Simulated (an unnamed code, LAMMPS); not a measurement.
# Glassy 59SiO2-41ZnO (mol %) (140 atoms): from LDA to hybrid functionals, part 3 of 3

Aim: see how levels and forces of glassy 59SiO2-41ZnO (mol %) (140 atoms) change from semilocal to hybrid functionals, and at what cost.

unnamed code; Kohn-Sham DFT, PBE, PAW (set soft_2), plane waves.

The cell: 32 Si, 22 Zn and 86 O. The quench rate of 50 K/ps is orders of magnitude faster than experiment. The network of bonds at the start is that of the classical potential that made the cell. Sampling is at Γ alone, for a cell whose shortest periodic width is 12 Å.

So far. Step 7 (Functional PBE0): Forces differ from the reference by 166 meV/Å r.m.s., 19 % of their size; the pressure by -4.8 GPa and the gap by +2.5 eV. It took 22 min and 20 cycles; the reference's time can't be set against it, since the two runs asked for unlike analyses. Step 8 (Functional PBEsol): Forces differ from the reference by 68 meV/Å r.m.s., 7.6 % of their size; the pressure by -3.7 GPa and the gap by -0.062 eV.

## 9. Functional B3LYP

B3LYP mixes in a fifth of exact exchange at all ranges, with LYP correlation.

This step: Kohn-Sham DFT, B3LYP, PAW (set soft_2), plane waves (unnamed code).

File input.yaml:

```yaml
crystal:
  lattice:
    - [12.24528, 0.0, 0.0]
    - [0.0, 12.24528, 0.0]
    - [0.0, 0.0, 12.24528]
  atoms:
    [... the 140 atom lines of step 3 ...]
kpoints:
  mp_grid: { grid: [1, 1, 1] }
hamiltonian:
  xc: b3lyp
scf:
  occupations: { method: gaussian, width: 0.025 }
output:
  forces: true
  stress: true
  populations: true
  dos:
    method: { smearing: { sigma: 0.08 } }
    de: 0.1
    projected: { site_lists: { O: [O], Si: [Si], Zn: [Zn] } }
  eigenvalues: true
```

Launch:

```console
$ dft run input.yaml --threads 4 --pin off --max-ram 15872MiB --backend cpu --events-out ev --progress --plain --runs-dir out
```

Numbers of over 12 decimals in the logs are rounded to 6 here.

The program printed:

```text
[...]
Crystal: 140 atoms, lattice volume = 1836.142 Å³
Basis set: ecut = 420 eV, 35825 PW (Γ), exchange–correlation on 180×180×180 points (8 copies of the dense FFT grid, shifted against one another)
Bands: 594, of which v1, the nominal top of the filled ones, is band 454 counted from 1 (453 counted from 0)
Symmetry: 1 space group operations
[...]
k-points: 1
[...]
SCF iter   1: F=—  HF=-142714.083320 eV  |F-HF|=—  |Δ(HF+E_count)|=         —  Δρ=1.38e-2  dr2=2.23e0  ethr=1.77e-3  ⟨swp⟩=13.0  Hψ=3440  notcnv=0
[...]
SCF iter   5: F=—  HF=-142713.461923 eV  |F-HF|=—  |Δ(HF+E_count)|=   2.77e-4  Δρ=2.98e-4  dr2=1.49e-3  ethr=7.25e-7  ⟨swp⟩=5.0  Hψ=1258  notcnv=0  defer=1
SCF iter   6: F=-142713.461678 eV  HF=-142713.461673 eV  |F-HF|=4.81e-6  |Δ(HF+E_count)|=   2.50e-4  Δρ=7.68e-5  dr2=6.90e-5  ethr=1.64e-7  ⟨swp⟩=4.0  Hψ=1129  notcnv=0  defer=1
SCF 1 stopped early in 6 iterations: F = -142713.461678 eV  dr2 = 6.90e-5
[...]
Frozen-core exchange: fock
SCF iter   1: F=—  HF=-142768.873836 eV  |F-HF|=—  |Δ(HF+E_count)|=         —  Δρ=1.15e-2  dr2=1.44e0  ethr=7.60e-8  ⟨swp⟩=19.0  Hψ=4057  notcnv=0
[...]
SCF iter   6: F=—  HF=-142768.649222 eV  |F-HF|=—  |Δ(HF+E_count)|=   7.20e-4  Δρ=1.38e-4  dr2=3.98e-4  ethr=7.60e-8  ⟨swp⟩=4.0  Hψ=1691  notcnv=0
SCF iter   7: F=-142768.649134 eV  HF=-142768.649138 eV  |F-HF|=4.30e-6  |Δ(HF+E_count)|=   8.40e-5  Δρ=3.86e-5  dr2=2.15e-5  ethr=3.30e-8  ⟨swp⟩=3.0  Hψ=1225  notcnv=0
SCF 2 stopped early in 7 iterations: F = -142768.649134 eV  dr2 = 2.15e-5
[...]
hybrid outer 1: dexx = +2.989e-1 eV, tail = 4.24e-4 eV
Frozen-core exchange: fock
SCF iter   1: F=—  HF=-142768.642476 eV  |F-HF|=—  |Δ(HF+E_count)|=         —  Δρ=3.99e-5  dr2=1.95e-5  ethr=2.33e-7  ⟨swp⟩=16.0  Hψ=1600  notcnv=0
[...]
SCF iter   5: F=—  HF=-142768.642487 eV  |F-HF|=—  |Δ(HF+E_count)|=   2.25e-7  Δρ=2.66e-6  dr2=1.12e-7  ethr=7.57e-12  ⟨swp⟩=9.0  Hψ=1725  notcnv=0  defer=16
SCF iter   6: F=-142768.642487 eV  HF=-142768.642487 eV  |F-HF|=7.36e-9  |Δ(HF+E_count)|=   2.52e-8  Δρ=7.03e-7  dr2=7.42e-9  ethr=7.57e-12  ⟨swp⟩=5.0  Hψ=1292  notcnv=0  defer=10
SCF 3 converged in 6 iterations: F = -142768.642487 eV  dr2 = 7.42e-9
[...]
Free energy (F): -142768.642486 eV
Frozen-core exchange: fock
[...]
Internal energy: -142768.642486 eV  (E = F + TS)
E sigma→0 (E₀):  -142768.642486 eV
Fermi energy:    5.308126 eV
[...]
Σ components = -142768.642486   (vs F -142768.642486, Δ=0.00e0)
--- Forces (eV/Å), atoms counted from 1 ---
  atom   1  Si     1.36303891    -2.00620914     0.02717027
  atom   2  Si     1.43554561    -0.45398013    -1.29928028
  atom   3  Si    -0.86193240    -0.27762306     0.48166167
  atom   4  Si    -0.74715721    -0.73663356    -0.71037563
[...]
atom 140  O     -0.97069327     0.61324319     1.65306917
  max |Σ_I F_I| component: 1.18e-4 eV/Å
--- Stress (GPa, compression-positive) ---
        3.455363      -0.759621      -0.877176
       -0.759619       3.535056      -0.953766
       -0.877176      -0.953767       3.451276
  P = ⅓ Tr σ = 3.4806 GPa (34.806 kbar)
--- Band table (eV) ---
[...]
--- Löwdin populations: 140 sites ---
  site symbol       q [e]
     0     Si      2.1657
     1     Si      2.2077
     2     Si      2.1690
[...]
139      O      7.0405
  spilling = 0.010980 (of n_electrons = 908.000000)
```

It took 19 min on 4 threads of Arm Neoverse V1, shared host; peak memory 8.2 GiB.

Forces differ from the reference by 172 meV/Å r.m.s., 19 % of their size; the pressure by -2.6 GPa and the gap by +2.0 eV. It took 19 min and 19 cycles; the reference's time can't be set against it, since the two runs asked for unlike analyses.

## 10. Cost against change

Each row is set against the plane-wave reference (Kohn-Sham DFT, PBE, PAW (set soft_2), plane waves; r.m.s. force component 0.889 eV/Å). Times are for 4 threads of Arm Neoverse V1, shared host. The reference's time includes grids, which some other runs skip.

```tsv
run	Δ force, r.m.s. (meV/Å)	share of r.m.s. force (%)	Δ pressure (GPa)	Δ gap (eV)	cycles	time	host memory (GiB)
reference	-	-	-	-	10	70 s	3.0
functional HSE06	165	18.5	-4.64	1.74	21	22 min	8.2
functional r2SCAN (500 eV)	111	12.4	-5.16	0.513	11	2.2 min	5.5
functional LDA	146	16.4	-8.29	-0.124	11	67 s	2.8
functional PBE0	166	18.7	-4.78	2.49	20	22 min	8.2
functional PBEsol	67.9	7.63	-3.66	-0.0619	11	69 s	3.0
functional B3LYP	172	19.3	-2.58	2.00	19	19 min	8.2
```

## 11. What the reference run shows

With the settings judged, the reference run is read for its physics.

Neighbours are counted within 2.12 Å (O-Si), 2.48 Å (O-Zn).

Length of the force by element and coordination:

```tsv
element	coordination	atoms	mean length of the force (eV/Å)	spread	least	most
O	all	86	1.50	0.659	0.182	3.20
O	2	44	1.35	0.710	0.182	3.20
O	3	40	1.71	0.520	0.607	2.92
O	4	2	0.754	0.490	0.264	1.24
Si	all	32	1.41	0.585	0.226	2.58
Zn	all	22	0.974	0.530	0.155	2.38
```

Löwdin charges by element and coordination (they lack the spilled electrons, 0.073 e an atom on average):

```tsv
element	coordination	atoms	mean charge (e)	spread	least	most
O	all	86	-0.909	0.0997	-1.20	-0.792
O	2	44	-0.849	0.0773	-1.01	-0.792
O	3	40	-0.967	0.0722	-1.05	-0.826
O	4	2	-1.10	0.0938	-1.20	-1.01
Si	all	32	1.73	0.0414	1.61	1.80
Zn	all	22	1.50	0.0157	1.46	1.53
```

States in the cell by windows of 1 eV, zero at the Fermi level; the larger projections on atomic orbitals stand beside the total:

```tsv
from (eV)	to (eV)	total	O p	Zn d	Si p	Zn s
-10	-9	20.7	14.1	0.8	1.8	0.3
-9	-8	40.0	26.4	5.2	4.7	1.1
-8	-7	102.9	49.1	42.7	7.1	2.1
-7	-6	147.6	36.8	103.8	2.7	2.5
-6	-5	93.1	50.2	33.6	3.9	1.5
-5	-4	100.1	75.3	15.7	3.6	0.8
-4	-3	101.8	86.2	9.8	2.1	0.5
-3	-2	79.8	70.9	5.6	1.3	0.2
-2	-1	26.0	24.2	0.9	0.3	0.1
-1	1	0.0	0.0	0.0	0.0	0.0
1	2	2.0	0.1	0.0	0.0	1.1
2	3	12.0	1.8	0.0	0.7	6.2
3	4	16.1	2.4	0.1	1.2	8.3
4	5	20.5	2.4	0.0	2.5	6.7
```

The curve was stored every 0.10 eV, coarse against its broadening of 0.08 eV, so these counts are rough.

Between -23 and -10 eV lie 196 more states.

The levels nearest the highest filled one (over half full), pooled over k-points and spins:

```tsv
level less the highest filled one (eV)	occupation
-0.454	2
-0.341	2
-0.262	2
-0.172	2
-0.0972	2
0	2
2.43	0
3.42	0
3.61	0
3.75	0
3.93	0
4.02	0
```

Valence density in the bc plane at fractional x = 0.386, with atoms of Si and Zn and O within 0.2 Å of it. It is the smooth field of the valence electrons, not physical close to the nuclei.

Ten steps, logarithmic in the rise over the least value, from '0' (0 e/Å³) to '9' (28 e/Å³), each cell a mean:
```
2210000110000000011111122110000001
4421000000000001232112355420000012
4421000000000012565311356531000013
2210000001100013665311134321222212
1111100123320002343200112112456421
1122111246531000111111232212466521
0111111244421000112112454311233210
0001111122100001221112564210000000
2211244310000124542101232100000012
3312466420000136753100000000000113
2211466421000124542000000000001222
1000123211232212211000000000002332
1000011113565421123321000000001232
0001121113566321246642000000000110
0012332101233100146642000000000000
1112321000000000012321112110000111
2101110000000000001111245531012443
3101110000000000011111256642124665
2112221000000000111100135432123554
0112321000000001121100001111011211
0011222110000000111000000011111000
0000124763111000000000000001110000
0000026984111000001111000000000000
0000014652100000001221100000000000
```
Columns run along b (12.2 Å), rows up along c (12.2 Å). Atoms in or near the plane, at fractional coordinates: Si at (0.58, 0.96), Si at (0.83, 0.19), Si at (0.07, 0.28), Zn at (0.22, 0.06), O at (0.72, 0.27), O at (0.55, 0.41), O at (0.17, 0.58), O at (0.50, 0.86), O at (0.88, 0.78), O at (0.33, 0.45), O at (0.48, 0.60).

Electrostatic potential energy in the bc plane at fractional x = 0.386, with atoms of Si and Zn and O within 0.2 Å of it. With pseudopotentials it is smooth inside the atoms' cores, unlike the true potential.

Values in eV, 13 rows by 16 columns, each cell a mean:
```
 -2   8   7   5   7  10  10   7 -21 -41 -13  -9   6   9   9   7
-13   6   9  10  11  11  10 -10 -31  -8  -4 -28  -8   5   5  -7
 -2   6   7   6  -9   6   9   1  -8   6   6 -14 -35 -20 -27  -5
  7   6  -3 -19 -18   4  10   6  -3   1 -11 -19  -5  -2  -7   6
 -7   4  -9 -13   4  10   9 -15  -5   6   0   0  10  10   8   0
-14   2 -28 -18   7   8   3 -27  -7   9  10  11  11  11   8  -6
  8   8   3  -7  -4 -17 -14 -29  -3   7  10  10  11  11   6   2
  9   7   3   2  -2 -23  -3  -2 -26 -22   7   9  11  11  11  11
-10 -18   0   9  10  10  10   9   3  -5  -3  -1   8  10   9   5
-26 -38  -4   9  10  10   9   7   6   3  -2 -34 -17  -9 -18 -30
  4  -1   3   8   8   9   7   0   1   8   9   4 -20 -40 -12   2
 10   9  -1 -20  -7   8   8   5   5   8  10   9   3  -5   5  10
 10   9  -6 -31 -14   8  10   8   0  -9   4   9  10  10  10  10
```
Columns run along b (12.2 Å; values clipped at the 3rd and 97th percentile), rows up along c (12.2 Å). Atoms in or near the plane, at fractional coordinates: Si at (0.58, 0.96), Si at (0.83, 0.19), Si at (0.07, 0.28), Zn at (0.22, 0.06), O at (0.72, 0.27), O at (0.55, 0.41), O at (0.17, 0.58), O at (0.50, 0.86), O at (0.88, 0.78), O at (0.33, 0.45), O at (0.48, 0.60).

Mean Löwdin charges: O -0.91, Si +1.73, Zn +1.50 e (they miss 1.1 % of the electrons, so they add up to more than the cell's charge). The largest share in the top eV of filled states is O p (94 % of the projected weight), and in the lowest eV of empty states Zn s (56 % of the projected weight).

## 12. Structure statistics

Bonds and neighbours are counted at the geometry of the runs.

Density 3.36 g/cm³, 13.12 Å³ an atom.

Pair distribution functions g(r), in bins of 0.2 Å:

```tsv
r (Å)	total	O-O	O-Si	O-Zn	Si-Si	Si-Zn	Zn-Zn
1.50	1.49	0.00	5.30	0.00	0.00	0.00	0.00
1.70	2.19	0.00	7.81	0.00	0.00	0.00	0.00
1.90	0.89	0.00	0.00	4.59	0.00	0.00	0.00
2.10	0.72	0.00	0.00	3.71	0.00	0.00	0.00
2.30	0.03	0.00	0.00	0.15	0.00	0.00	0.00
2.50	0.87	2.22	0.00	0.06	0.00	0.00	0.93
2.70	1.38	3.33	0.00	0.26	0.00	0.58	1.27
2.90	0.61	0.85	0.09	0.45	1.14	1.43	0.72
3.10	0.90	0.93	0.11	0.48	4.30	2.15	1.87
3.30	1.00	0.70	0.75	0.59	0.95	4.03	3.01
3.50	0.99	1.15	0.97	0.85	0.12	1.21	0.99
3.70	0.93	0.70	1.43	1.10	0.11	0.22	1.09
3.90	1.06	0.75	1.48	1.45	0.47	0.55	0.61
4.10	1.20	0.73	2.03	1.21	0.68	1.04	0.35
4.30	1.19	0.68	1.59	1.89	1.07	0.68	0.50
4.50	0.99	0.80	1.01	1.48	1.20	0.71	0.45
4.70	0.99	1.03	0.95	1.02	1.22	0.81	0.54
4.90	1.01	1.31	0.63	0.83	1.19	1.33	0.76
5.10	1.12	1.61	0.76	0.63	0.99	1.40	0.92
5.30	0.96	1.27	0.69	0.60	1.36	1.14	0.54
5.50	0.90	0.93	0.67	0.84	1.70	1.23	1.08
5.70	1.02	1.06	0.99	0.93	0.92	1.09	1.49
5.90	0.92	0.79	1.14	0.74	0.95	1.08	1.47
```

Bonds by pair of elements; cutoffs follow the first minimum of g(r), held within bounds set by covalent radii, and pairs that aren't listed don't count as bonded:

```tsv
pair A-B	cutoff (Å)	bonds	mean length (Å)	spread (Å)	shortest (Å)	B about A	A about B
O-Si	2.12	128	1.61	0.04	1.52	1.49	4
O-Zn	2.48	88	2.01	0.084	1.89	1.02	4
```

How many atoms have how many bonded neighbours:

```tsv
element	mean	2	3	4
O	2.51	44	40	2
Si	4	0	0	32
Zn	4	0	0	22
```

Oxygen atoms by the number of network formers (Si, P, Ge, B, Al, As, Ga) bound to them:

```tsv
network formers bound to O	O atoms	per cent
0	1	1.2
1	42	48.8
2	43	50
```

Network units: each former by its oxygen neighbours and how many of them bridge to another former:

```tsv
former	O neighbours	bridging O	atoms
Si	4	1	3
Si	4	2	9
Si	4	3	15
Si	4	4	5
```

Rings of the network by King's shortest-path rule, up to 12 atoms, one path for each pair of neighbours; H, halogens, alkali and alkaline-earth atoms are left out, and the last column divides by all other atoms, bonded or not:

```tsv
ring size (atoms)	rings	per network atom
4	10	0.071
6	23	0.164
8	49	0.35
10	43	0.307
12	31	0.221
```

First main peaks of g(r), for some of the pairs, lie near 2.6 Å (O-O), 1.6 Å (O-Si), 2.0 Å (O-Zn), 3.1 Å (Si-Si) and 3.2 Å (Si-Zn). With the cutoffs above, 51 % of O atoms have 2, all Si atoms have 4 and all Zn atoms have 4 bonded neighbours. Counting bonds to Si alone, not to Zn, 50 % of the oxygens join two of these atoms and 49 % one; 1 % join none. The commonest Si unit has 4 oxygens, 3 of them shared with other formers (15 of 32 atoms). Rings of 8 atoms are the most common (31 % of those counted); sizes run from 4 to 12, where the search stops.

A closer look about O76, which has 4 bonded neighbours where the commonest count for O is 2: 13 atoms, nearest first, numbered in the order of the input, with positions taken from that point.

```tsv
atom	x	y	z	distance (Å)	bonds	Löwdin charge (e)	Fx	Fy	Fz (eV/Å)
O76	0.00	0.00	0.00	0.00	4	-1.01	-0.78	0.92	-0.30
Si2	1.04	-1.14	0.46	1.62	4	1.72	1.47	-0.45	-1.38
Zn46	-1.85	-0.72	-0.13	1.99	4	1.51	-0.46	-0.49	0.15
Zn42	-1.11	1.60	0.76	2.09	4	1.49	-0.33	1.36	1.92
Zn52	0.07	1.39	-1.65	2.15	4	1.49	0.56	-0.27	-1.33
O91	1.76	-1.75	-0.90	2.64	2	-0.81	-0.17	-0.07	0.43
O128	0.39	-2.36	1.22	2.68	3	-1.02	-0.84	-1.21	1.12
O77	2.22	-0.60	1.39	2.69	2	-0.80	-0.75	0.24	1.06
O90	-1.75	1.99	-1.12	2.88	3	-0.99	1.33	-0.29	0.97
O72	-2.59	0.40	1.30	2.93	3	-1.05	1.26	0.21	-0.56
O112	-0.24	0.14	-3.06	3.07	2	-1.01	0.06	2.21	1.09
O124	-0.30	2.72	2.04	3.42	2	-0.97	0.82	-1.58	-2.07
O98	-2.16	-2.68	-0.03	3.44	3	-1.01	2.49	-0.06	0.78
```

The column of bonds counts only the pairs O-Si within 2.12 Å, O-Zn within 2.48 Å; other neighbours, such as metal atoms beside each other in a compound, aren't counted, and periodic images can show an atom twice.

## 13. What came out

```yaml
free_energy_per_atom: -1016.1564 eV/atom
pressure: 6.061 GPa
r_m_s_force_component: 0.8895 eV/Å
spacing_of_highest_filled_and_lowest_empty_level: 2.432 eV
wall_time_of_the_7_dft_runs: 68 min
```

**Reading.** In order of size, the gap is 2.31 eV (LDA), 2.37 eV (PBEsol), 2.43 eV (PBE), 2.94 eV (r2SCAN), 4.17 eV (HSE06), 4.43 eV (B3LYP) and 4.93 eV (PBE0). Among the changes of functional, dispersion, potentials or spin set against this reference, functional B3LYP moves the forces most, by 172 meV/Å r.m.s. (19 %). The gap changes by +1.74 eV with HSE06.

Between filled and empty levels lie 2.43 eV (at Γ alone); a semilocal functional tends to put such gaps too low. In a disordered cell it changes from sample to sample, and tail or defect levels can set it. With the cutoffs above, 51 % of O atoms have 2, all Si atoms have 4 and all Zn atoms have 4 bonded neighbours.

What to keep in mind: The geometry was minimised with a classical potential after classical dynamics and isn't relaxed at this level: its force components are 0.89 eV/Å r.m.s. The pressure of 6.1 GPa belongs to a cell and atoms that aren't relaxed at this level.

[Logs are printed without paths, hosts, clocks, repeated set-up lines and the standing remarks that a program may print on its own settings, such as how far it seeks lower states.]

[Hosts, paths, dates, database ids (printed as entryN), source tags and the programs' standing remarks are cut or masked in the printed files.]
